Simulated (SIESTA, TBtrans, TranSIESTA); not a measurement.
# Cr chain with one bond drawn out by 1.4 Å: electron transport, part 2 of 2

How does Cr chain with one bond drawn out by 1.4 Å carry current as the voltage rises? The current runs along the third cell vector; the first and last atoms are layers of the leads.

SIESTA 5.4.2, TranSIESTA 5.4.2 and TBtrans 5.4.2; PBEsol, numerical atomic orbitals (DZP), PseudoDojo norm-conserving files converted to PSML; Green functions with half-infinite leads (the session's first sound run).

So far, conductance (G₀): step 4 (transmission at zero bias) 0.883.

## (8) Transmission and current under bias, case first run, bias 0.6 V

This step: PBEsol, numerical atomic orbitals (DZP), PseudoDojo norm-conserving files converted to PSML; open system by non-equilibrium Green functions (TBtrans 5.4.2).

TBT.fdf

```
TS.Voltage 0.6 eV
%block TBT.k
  1 0 0 0.0
  0 1 0 0.0
  0 0 1 0.0
%endblock TBT.k
%block TBT.Contour.line
  from -2.0125 eV to 2.0125 eV
  delta 0.025 eV
  method mid-rule
%endblock TBT.Contour.line
TBT.T.Bulk true
TBT.DOS.Gf true
TBT.T.Eig 3
TBT.Elecs.Eta 0.0001 eV
TBT.DOS.A true
TBT.Current.Orb true
%include DEV.fdf
```

The run is started by

```
$ OMP_NUM_THREADS=1 mpirun -n 4 tbtrans TBT.fdf > main.tbt0.6.out
```

Elapsed: 6.2 s, on 4 MPI ranks of Intel Xeon Platinum 8375C at 2.90GHz (Ice Lake), shared host; peak memory 0.2 GiB.

Each spin; bias 0.6 V; set to 0 where a lead has no channel. The transmission by energy, zero at the mean Fermi level:

| energy (eV) | up | down |
| --- | --- | --- |
| -2.000 | 0.384 | 0 |
| -1.800 | 0.459 | 0 |
| -1.600 | 0.528 | 0.0439 |
| -1.400 | 0.591 | 0.116 |
| -1.200 | 0.649 | 0.207 |
| -1.000 | 0.704 | 0.299 |
| -0.800 | 0.764 | 0.381 |
| -0.600 | 0.846 | 0.451 |
| -0.525 | 0.938 | 0.475 |
| -0.400 | 0.885 | 0.513 |
| -0.200 | 1.01 | 0.572 |
| -0.150 | 1.04 | 0.586 |
| 0.000 | 0.796 | 0.631 |
| 0.200 | 0.845 | 0.691 |
| 0.400 | 0.891 | 0.753 |
| 0.600 | 0.932 | 0.815 |
| 0.800 | 0.966 | 0.871 |
| 1.000 | 0.990 | 0.921 |
| 1.200 | 1.28 | 0.963 |
| 1.400 | 1.47 | 0.993 |
| 1.550 | 1.49 | 1.00 |
| 1.600 | 1.49 | 1.00 |
| 1.800 | 1.43 | 1.00 |
| 2.000 | 1.28 | 0.986 |

The current is 35.1 μA for both spins, so I/V is 0.754 G0. TBtrans prints each spin apart.

## (9) Self-consistent junction under bias, case first run, bias 0.9 V

This step: PBEsol, numerical atomic orbitals (DZP), PseudoDojo norm-conserving files converted to PSML; open system by non-equilibrium Green functions (TranSIESTA 5.4.2).

The bias moves on to 0.9 V from the last converged density.

DEV.fdf

```
SystemLabel DEV
NumberOfAtoms 12
NumberOfSpecies 1
%block ChemicalSpeciesLabel
  1 24 Cr
%endblock ChemicalSpeciesLabel
LatticeConstant 1.0 Ang
%block LatticeVectors
  9.000000 0.000000 0.000000
  0.000000 9.000000 0.000000
  0.000000 0.000000 30.200000
%endblock LatticeVectors
AtomicCoordinatesFormat Ang
%block AtomicCoordinatesAndAtomicSpecies
  4.500000 4.500000 1.200000 1
  4.500000 4.500000 3.600000 1
  4.500000 4.500000 6.000000 1
  4.500000 4.500000 8.400000 1
  4.500000 4.500000 10.800000 1
  4.500000 4.500000 13.200000 1
  4.500000 4.500000 17.000000 1
  4.500000 4.500000 19.400000 1
  4.500000 4.500000 21.800000 1
  4.500000 4.500000 24.200000 1
  4.500000 4.500000 26.600000 1
  4.500000 4.500000 29.000000 1
%endblock AtomicCoordinatesAndAtomicSpecies
%block DM.InitSpin
  1 4.00
  2 4.00
  3 4.00
  4 4.00
  5 4.00
  6 4.00
  7 4.00
  8 4.00
  9 4.00
  10 4.00
  11 4.00
  12 4.00
%endblock DM.InitSpin
XC.Functional GGA
XC.Authors PBEsol
PAO.BasisSize DZP
PAO.EnergyShift 0.01 Ry
PAO.SplitNorm 0.15
Mesh.Cutoff 300 Ry
ElectronicTemperature 300 K
Spin polarized
MaxSCFIterations 120
SCF.MustConverge true
SCF.DM.Tolerance 0.002
SCF.H.Tolerance 0.03 eV
TS.SCF.DM.Tolerance 0.0001
TS.SCF.H.Tolerance 3.675e-04 Ry
SCF.Mixer.Method Pulay
SCF.Mixer.Weight 0.05
SCF.Mixer.History 4
WriteMullikenPop 1
%block kgrid.MonkhorstPack
  1 0 0 0.0
  0 1 0 0.0
  0 0 5 0.0
%endblock kgrid.MonkhorstPack
%block TS.Elecs
  Left
  Right
%endblock TS.Elecs
%block TS.Elec.Left
  HS ELEC.TSHS
  DM-init bulk
  chemical-potential Left
  semi-inf-direction -A3
  electrode-position 1
  bulk true
  Eta 0.0001 eV
  Out-of-core true
  tbt.Out-of-core false
%endblock TS.Elec.Left
%block TS.Elec.Right
  HS ELEC.TSHS
  DM-init bulk
  chemical-potential Right
  semi-inf-direction +A3
  electrode-position end -1
  bulk true
  Eta 0.0001 eV
  Out-of-core true
  tbt.Out-of-core false
%endblock TS.Elec.Right
%block TS.ChemPots
  Left
  Right
%endblock TS.ChemPots
%block TS.ChemPot.Left
  mu V/2
  contour.eq
    begin
      C-Left
      T-Left
    end
%endblock TS.ChemPot.Left
%block TS.Contour.C-Left
  part circle
  from -90.0 eV + V/2 to -10 kT + V/2
  points 40
  method g-legendre
%endblock TS.Contour.C-Left
%block TS.Contour.T-Left
  part tail
  from prev to inf
  points 10
  method g-fermi
%endblock TS.Contour.T-Left
%block TS.ChemPot.Right
  mu -V/2
  contour.eq
    begin
      C-Right
      T-Right
    end
%endblock TS.ChemPot.Right
%block TS.Contour.C-Right
  part circle
  from -90.0 eV - V/2 to -10 kT - V/2
  points 40
  method g-legendre
%endblock TS.Contour.C-Right
%block TS.Contour.T-Right
  part tail
  from prev to inf
  points 10
  method g-fermi
%endblock TS.Contour.T-Right
TS.Elecs.Neglect.Principal true
TS.Contours.Eq.Pole 2.5 eV
%block TS.Contours.nEq
  neq
%endblock TS.Contours.nEq
%block TS.Contour.nEq.neq
  part line
  from -|V|/2 - 5 kT to |V|/2 + 5 kT
  delta 0.02 eV
  method mid-rule
%endblock TS.Contour.nEq.neq
SaveElectrostaticPotential true
DM.UseSaveDM true
SolutionMethod transiesta
TS.Voltage 0.9 eV
TS.SCF.dQ.Converge false
TS.Contours.nEq.Eta 0.005 eV
```

The run is started by

```
$ OMP_NUM_THREADS=1 mpirun -n 4 siesta DEV.fdf > main.scf0.9.out
```

It took 4.5 min on 4 MPI ranks; peak memory 1.2 GiB.

Under bias the cycle did not settle; smaller steps in voltage or gentler mixing are the usual cure. The sweep ends here.

## (10) Current against voltage, case first run

This step: PBEsol, numerical atomic orbitals (DZP), PseudoDojo norm-conserving files converted to PSML; open system by non-equilibrium Green functions (SIESTA post-processed).

The currents of all voltages are gathered, beside the estimate that a fixed zero-bias T(E) would give.

The current through one cell, both spins by bias:

| bias (V) | self-consistent (μA) | from the zero-bias transmission (μA) |
| --- | --- | --- |
| 0.000 | 0 | 0 |
| 0.300 | 18.8 | 20.3 |
| 0.600 | 35.1 | 39.1 |

## (11) Self-consistent junction under bias, case bias reversed, bias -0.3 V

This step: PBEsol, numerical atomic orbitals (DZP), PseudoDojo norm-conserving files converted to PSML; open system by non-equilibrium Green functions (TranSIESTA 5.4.2).

The bias is reversed, starting again from a zero-bias density: -0.3 V.

Edit DEV.fdf of step 9 so:

```diff
@@ -148,3 +148,3 @@
 SolutionMethod transiesta
-TS.Voltage 0.9 eV
+TS.Voltage -0.3 eV
 TS.SCF.dQ.Converge false
```

The run is started by

```
$ OMP_NUM_THREADS=1 mpirun -n 4 siesta DEV.fdf > reverse.scf-0.3.out
```

It took 34 s on 4 MPI ranks; peak memory 1.2 GiB.

Electrostatic, mean over the points within 1.5 Å of the atoms' projections. Potential energy less that at 0 V, bias -0.3 V against z:

z (Å), potential energy less that at 0 V, bias -0.3 V (eV) and a bar from the least value:
```
        0     -0.150 
        1     -0.148 #
        2     -0.145 #
        3     -0.143 #
        4     -0.142 #
        5     -0.141 #
        6     -0.142 #
        7     -0.147 #
        8     -0.155 
        9     -0.154 
       10     -0.141 #
       11     -0.116 ####
       12     -0.070 ########
       13     -0.098 #####
       14     -0.097 ######
       15     -0.012 ##############
       16      0.082 #######################
       17      0.103 #########################
       18      0.070 ######################
       19      0.114 ##########################
       20      0.141 #############################
       21      0.144 #############################
       22      0.153 ##############################
       23      0.146 #############################
       24      0.141 #############################
       25      0.140 #############################
       26      0.142 #############################
       27      0.143 #############################
       28      0.146 #############################
       29      0.148 #############################
       30      0.150 ##############################
```

The open region is not held to a fixed charge; it ends 0.017 electron under neutrality, which is small.

## (12) Transmission and current under bias, case bias reversed, bias -0.3 V

This step: PBEsol, numerical atomic orbitals (DZP), PseudoDojo norm-conserving files converted to PSML; open system by non-equilibrium Green functions (TBtrans 5.4.2).

Edit TBT.fdf of step 8 so:

```diff
@@ -1,2 +1,2 @@
-TS.Voltage 0.6 eV
+TS.Voltage -0.3 eV
 %block TBT.k
```

The run is started by

```
$ OMP_NUM_THREADS=1 mpirun -n 4 tbtrans TBT.fdf > reverse.tbt-0.3.out
```

It took 3.6 s on 4 MPI ranks; peak memory 0.21 GiB.

Each spin; bias -0.3 V. Table of transmission by energy, zero at the mean Fermi level:

| energy (eV) | up | down |
| --- | --- | --- |
| -2.000 | 0.385 | 8.0e-7 |
| -1.900 | 0.424 | 6.9e-6 |
| -1.800 | 0.462 | 0.0141 |
| -1.700 | 0.499 | 0.0316 |
| -1.600 | 0.534 | 0.0557 |
| -1.500 | 0.568 | 0.0871 |
| -1.400 | 0.599 | 0.125 |
| -1.300 | 0.629 | 0.168 |
| -1.200 | 0.658 | 0.213 |
| -1.100 | 0.685 | 0.258 |
| -1.000 | 0.712 | 0.302 |
| -0.900 | 0.740 | 0.343 |
| -0.800 | 0.768 | 0.380 |
| -0.700 | 0.800 | 0.416 |
| -0.600 | 0.837 | 0.448 |
| -0.500 | 0.881 | 0.479 |
| -0.400 | 0.953 | 0.509 |
| -0.375 | 1.00 | 0.517 |
| -0.300 | 0.929 | 0.538 |
| -0.200 | 0.994 | 0.567 |
| -0.100 | 1.06 | 0.596 |
| 0.000 | 1.14 | 0.626 |
| 0.100 | 0.830 | 0.656 |
| 0.200 | 0.852 | 0.686 |
| 0.300 | 0.874 | 0.718 |
| 0.400 | 0.895 | 0.749 |
| 0.500 | 0.915 | 0.780 |
| 0.600 | 0.934 | 0.811 |
| 0.700 | 0.952 | 0.842 |
| 0.800 | 0.968 | 0.869 |
| 0.900 | 0.981 | 0.895 |
| 1.000 | 1.06 | 0.920 |
| 1.100 | 1.27 | 0.941 |
| 1.200 | 1.37 | 0.961 |
| 1.300 | 1.42 | 0.979 |
| 1.400 | 1.46 | 0.992 |
| 1.500 | 1.47 | 1.00 |
| 1.550 | 1.48 | 1.00 |
| 1.600 | 1.47 | 1.00 |
| 1.700 | 1.46 | 1.00 |
| 1.800 | 1.44 | 1.00 |
| 1.900 | 1.40 | 0.995 |
| 2.000 | 1.34 | 0.987 |

The current is -18.8 μA for both spins, so I/V is 0.810 G0. TBtrans prints each spin apart. By hand: Landauer's sum over the window from -0.15 to 0.15 eV: T (mean of the spins) at five even points is 0.805, 0.841, 0.884, 0.736, 0.756, Simpson's rule gives a mean of 0.803, and I ≈ 77.48 µS × 0.803 × -0.3 V = -18.7 μA, with sharp Fermi edges.

## (13) Transmission and current under bias, case bias reversed, bias -0.6 V

The self-consistent run for this step, of the same form as before, is left out; it ended after 20 cycles with 0.018 electron out of balance.

Edit TBT.fdf of step 12 so:

```diff
@@ -1,2 +1,2 @@
-TS.Voltage -0.3 eV
+TS.Voltage -0.6 eV
 %block TBT.k
```

The run is started by

```
$ OMP_NUM_THREADS=1 mpirun -n 4 tbtrans TBT.fdf > reverse.tbt-0.6.out
```

Elapsed: 3.4 s, on 4 MPI ranks; peak memory 0.21 GiB.

Each spin; bias -0.6 V. The transmission by energy, zero at the mean Fermi level:

| energy (eV) | up | down |
| --- | --- | --- |
| -2.000 | 0.384 | 4.2e-7 |
| -1.900 | 0.422 | 1.1e-6 |
| -1.800 | 0.459 | 4.2e-6 |
| -1.700 | 0.494 | 0.0155 |
| -1.600 | 0.528 | 0.0439 |
| -1.500 | 0.561 | 0.0769 |
| -1.400 | 0.591 | 0.116 |
| -1.300 | 0.621 | 0.160 |
| -1.200 | 0.649 | 0.207 |
| -1.100 | 0.677 | 0.254 |
| -1.000 | 0.705 | 0.299 |
| -0.900 | 0.734 | 0.342 |
| -0.800 | 0.765 | 0.381 |
| -0.700 | 0.800 | 0.417 |
| -0.600 | 0.846 | 0.451 |
| -0.525 | 0.938 | 0.475 |
| -0.500 | 0.825 | 0.483 |
| -0.400 | 0.885 | 0.513 |
| -0.300 | 0.944 | 0.542 |
| -0.200 | 1.01 | 0.571 |
| -0.150 | 1.04 | 0.586 |
| -0.100 | 0.798 | 0.600 |
| 0.000 | 0.796 | 0.630 |
| 0.100 | 0.816 | 0.660 |
| 0.200 | 0.845 | 0.690 |
| 0.300 | 0.869 | 0.721 |
| 0.400 | 0.891 | 0.753 |
| 0.500 | 0.912 | 0.784 |
| 0.600 | 0.932 | 0.814 |
| 0.700 | 0.950 | 0.843 |
| 0.800 | 0.966 | 0.870 |
| 0.900 | 0.980 | 0.896 |
| 1.000 | 0.990 | 0.920 |
| 1.100 | 0.996 | 0.944 |
| 1.200 | 1.28 | 0.963 |
| 1.300 | 1.41 | 0.980 |
| 1.400 | 1.47 | 0.993 |
| 1.500 | 1.49 | 1.00 |
| 1.550 | 1.49 | 1.00 |
| 1.600 | 1.49 | 1.00 |
| 1.700 | 1.47 | 1.00 |
| 1.800 | 1.43 | 1.00 |
| 1.900 | 1.37 | 0.994 |
| 2.000 | 1.28 | 0.986 |

The current is -35.0 μA for both spins, so I/V is 0.754 G0. TBtrans prints each spin apart.

## (14) Side by side

Results by setting:

| bias (V) | current (A, both spins) |
| --- | --- |
| -0.6 | -3.50e-5 |
| -0.3 | -1.88e-5 |
| 0.3 | 1.88e-5 |
| 0.6 | 3.51e-5 |

The runs together, line up. The transmission, up by energy, zero at the mean Fermi level:

| energy (eV) | -0.6 = 0.6 | -0.3 = 0.3 |
| --- | --- | --- |
| -2.000 | 0.384 | 0.385 |
| -1.800 | 0.459 | 0.462 |
| -1.600 | 0.528 | 0.534 |
| -1.400 | 0.591 | 0.599 |
| -1.200 | 0.649 | 0.658 |
| -1.000 | 0.705 | 0.712 |
| -0.800 | 0.765 | 0.768 |
| -0.600 | 0.846 | 0.837 |
| -0.525 | 0.938 | 0.869 |
| -0.400 | 0.885 | 0.953 |
| -0.200 | 1.01 | 0.994 |
| -0.150 | 1.04 | 1.03 |
| 0.000 | 0.796 | 1.14 |
| 0.200 | 0.845 | 0.852 |
| 0.400 | 0.891 | 0.895 |
| 0.600 | 0.932 | 0.934 |
| 0.800 | 0.966 | 0.968 |
| 1.000 | 0.990 | 1.06 |
| 1.200 | 1.28 | 1.37 |
| 1.400 | 1.47 | 1.46 |
| 1.550 | 1.49 | 1.48 |
| 1.600 | 1.49 | 1.47 |
| 1.800 | 1.43 | 1.44 |
| 2.000 | 1.28 | 1.34 |

## (15) Self-consistent junction under bias

This step: PBEsol, numerical atomic orbitals (DZP), PseudoDojo norm-conserving files converted to PSML; open system by non-equilibrium Green functions (TranSIESTA 5.4.2).

The bias moves on to -0.9 V from the last converged density.

Edit DEV.fdf of step 11 so:

```diff
@@ -148,3 +148,3 @@
 SolutionMethod transiesta
-TS.Voltage -0.3 eV
+TS.Voltage -0.9 eV
 TS.SCF.dQ.Converge false
```

The run is started by

```
$ OMP_NUM_THREADS=1 mpirun -n 4 siesta DEV.fdf > reverse.scf-0.9.out
```

Wall time 2.8 min (4 MPI ranks); peak memory 1.2 GiB.

Under bias the cycle did not settle; smaller steps in voltage or gentler mixing are the usual cure. The sweep ends here.

## (16) Current against voltage, case bias reversed

This step: PBEsol, numerical atomic orbitals (DZP), PseudoDojo norm-conserving files converted to PSML; open system by non-equilibrium Green functions (SIESTA post-processed).

Current through one cell, both spins against bias:

| bias (V) | self-consistent (μA) | from the zero-bias transmission (μA) |
| --- | --- | --- |
| 0.000 | 0 | 0 |
| -0.300 | -18.8 | -20.3 |
| -0.600 | -35.0 | -39.1 |

## (17) The electrode run with other settings

This step: PBE0 asked for; the program keeps three quarters of PBE exchange and adds no exact exchange, numerical atomic orbitals (DZP), PseudoDojo norm-conserving files converted to PSML; periodic bulk run (SIESTA 5.4.2).

System of this step: principal layer of the lead. The cell holds 4 atoms: 4 Cr. Cell: a = 9.000 Å, b = 9.000 Å, c = 9.600 Å, α = 90.0°, β = 90.0°, γ = 90.0°. Vacuum lies along a and b. The structure's axis is c.

ELEC.fdf

```
SystemLabel ELEC
NumberOfAtoms 4
NumberOfSpecies 1
%block ChemicalSpeciesLabel
  1 24 Cr
%endblock ChemicalSpeciesLabel
LatticeConstant 1.0 Ang
%block LatticeVectors
  9.000000 0.000000 0.000000
  0.000000 9.000000 0.000000
  0.000000 0.000000 9.600000
%endblock LatticeVectors
AtomicCoordinatesFormat Ang
%block AtomicCoordinatesAndAtomicSpecies
  4.500000 4.500000 1.200000 1
  4.500000 4.500000 3.600000 1
  4.500000 4.500000 6.000000 1
  4.500000 4.500000 8.400000 1
%endblock AtomicCoordinatesAndAtomicSpecies
%block DM.InitSpin
  1 4.00
  2 4.00
  3 4.00
  4 4.00
%endblock DM.InitSpin
XC.Functional GGA
XC.Authors PBE0
PAO.BasisSize DZP
PAO.EnergyShift 0.01 Ry
PAO.SplitNorm 0.15
Mesh.Cutoff 300 Ry
ElectronicTemperature 300 K
Spin polarized
MaxSCFIterations 100
SCF.MustConverge true
SCF.DM.Tolerance 0.0001
SCF.H.Tolerance 0.001 eV
SCF.Mixer.Method Pulay
SCF.Mixer.Weight 0.05
SCF.Mixer.History 10
WriteMullikenPop 1
%block kgrid.MonkhorstPack
  1 0 0 0.0
  0 1 0 0.0
  0 0 32 0.0
%endblock kgrid.MonkhorstPack
Diag.ParallelOverK true
TS.HS.Save true
TS.DE.Save true
```

The run is started by

```
$ OMP_NUM_THREADS=1 mpirun -n 4 siesta ELEC.fdf > main.v0.lead.out
```

Run time: 18 s. Hardware: 4 MPI ranks; peak memory 0.83 GiB.

The run finished. A setting was moved off its sound value on purpose, so it serves as a test and not as the result.

The fault put into the input: a hybrid functional that the program lacks (xc = "PBE0").

The program accepts the name PBE0 as a GGA: it keeps three quarters of PBE's exchange and adds no exact exchange, so the exchange is simply too weak. A semilocal functional has to be chosen.

## (18) The junction at zero bias, case PBE0 asked for

This step: PBE0 asked for; the program keeps three quarters of PBE exchange and adds no exact exchange, numerical atomic orbitals (DZP), PseudoDojo norm-conserving files converted to PSML; open system by non-equilibrium Green functions (TranSIESTA 5.4.2).

System of this step: Cr chain with one bond drawn out by 1.4 Å. The cell holds 12 atoms: 12 Cr. Cell: a = 9.000 Å, b = 9.000 Å, c = 30.200 Å, α = 90.0°, β = 90.0°, γ = 90.0°. Regions: left electrode layer, 4 atoms (4 Cr); scattering region, 4 atoms (4 Cr); right electrode layer, 4 atoms (4 Cr). Vacuum lies along a and b. The structure's axis is c.

Changed here: PBE0 asked for. The pseudopotentials stay those of the first functional, a mismatch that the program tolerates. The electrode was run again at this level first.

Edit DEV.fdf of step 15 so:

```diff
@@ -42,3 +42,3 @@
 XC.Functional GGA
-XC.Authors PBEsol
+XC.Authors PBE0
 PAO.BasisSize DZP
@@ -49,3 +49,3 @@
 Spin polarized
-MaxSCFIterations 120
+MaxSCFIterations 100
 SCF.MustConverge true
@@ -54,6 +54,6 @@
 TS.SCF.DM.Tolerance 0.0001
-TS.SCF.H.Tolerance 3.675e-04 Ry
+TS.SCF.H.Tolerance 2.205e-04 Ry
 SCF.Mixer.Method Pulay
 SCF.Mixer.Weight 0.05
-SCF.Mixer.History 4
+SCF.Mixer.History 10
 WriteMullikenPop 1
@@ -148,3 +148,3 @@
 SolutionMethod transiesta
-TS.Voltage -0.9 eV
+TS.Voltage 0 eV
 TS.SCF.dQ.Converge false
```

The run is started by

```
$ OMP_NUM_THREADS=1 mpirun -n 4 siesta DEV.fdf > main.v0.scf0.out
```

Wall time 3.3 min (4 MPI ranks); peak memory 1.2 GiB.

The run stopped without converging, so none of its numbers is a property of the system.

This run ended without a result.

## (19) What came out

```
conductance, first run           : 0.883 G₀
current at 0.6 V, first run      : 35.1 μA
current at -0.6 V, bias reversed : -35.0 μA
```

The junction conducts 0.883 G0 at zero bias and carries 35.1 μA at 0.6 V. At ±0.6 V the two polarities carry the same current, as the symmetry of the junction demands. The junction passes 44 % of what the lead's channels allow. Its spin polarisation (up − down)/(up + down) at the Fermi level is 30 %, and it runs from 29 to 30 % within 0.08 eV. At 0.6 V the self-consistent current is 0.90 times what the zero-bias transmission gives. The geometry stands as built, unrelaxed; at zero bias the first case bears forces up to 2.4 eV/Å on atoms away from the electrode layers. The leads are evenly spaced chains of single atoms, an idealisation: real ones can dimerise or buckle. Of the session's 20 records, 4 are not shown: repeated electrode runs and relaxations, cycles of the same form as earlier ones, some side tests of settings, or summaries that rest on unsound runs.

[Logs are printed without paths, hosts, clocks, repeated set-up lines and the standing remarks that a program may print on its own settings, such as how far it seeks lower states.]

[Hosts, paths, dates, database ids (printed as entryN), source tags and the programs' standing remarks are cut or masked in the printed files.]
